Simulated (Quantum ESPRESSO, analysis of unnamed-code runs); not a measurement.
# Calculated records

### Vibrations at H_O in TiO2 (P4_2/mnm) from displaced atoms (Quantum ESPRESSO)

The cell holds 72 atoms: 24 Ti, 47 O and 1 H. Its edges and angles: a = 9.292 Å, b = 9.292 Å, c = 8.895 Å, α = 90.0°, β = 90.0°, γ = 90.0°. It derives from TiO2. Nearest the centre at fractional (0.403, 0.597, 0.500): H30 at 0.04 Å, Ti67 at 2.08 Å, Ti61 at 2.12 Å, Ti26 at 2.13 Å, O47 at 2.51 Å, O16 at 2.73 Å, O69 at 2.74 Å, O33 at 2.75 Å. The cell carries charge +1.

```yaml
method: Quantum ESPRESSO plane-wave DFT, PBE, GBRV 1.5 PBE potentials; relaxation of all atoms of a defect supercell at fixed charge in a uniform background (and 2 further levels or steps)
program: Quantum ESPRESSO 7.5 and analysis of the unnamed code runs 0.2.0
settings_of_one_run: cutoff 612.256 eV, 293 bands, valence Ti: 12.0, O: 6.0, H: 1.0 e, potential kinds Ti: us, O: us, H: us
cost: 25 runs, 1.5 h in all on 4 MPI ranks of Arm Neoverse V1, shared host (the runs of this entry)
notes: The cell carries charge +1 in a uniform background. The program’s warnings: negative rho. Limits: harmonic modes at zero temperature, one cell at the zone centre, and PBE’s own bond lengths, which move frequencies by a few per cent; hydrogen in a bridge or a short hydrogen bond is strongly anharmonic, and modes on the outer displaced atoms depend on the cut.
atoms_displaced: 4
highest_modes: 1067, 918, 754, 446 cm⁻¹
highest_mode_lies_on: H30, share 0.99
```

The highest mode lies at 1067 cm⁻¹, with a share of 0.99 on H30. In the relaxed cell the nearest neighbours of H30 are Ti61 at 2.08 Å, Ti67 at 2.10 Å and Ti26 at 2.15 Å.

[Logs are printed without paths, hosts, clocks, repeated set-up lines and the standing remarks that a program may print on its own settings, such as how far it seeks lower states.]

[Hosts, paths, dates, database ids (printed as entryN), source tags and the programs' standing remarks are cut or masked in the printed files.]
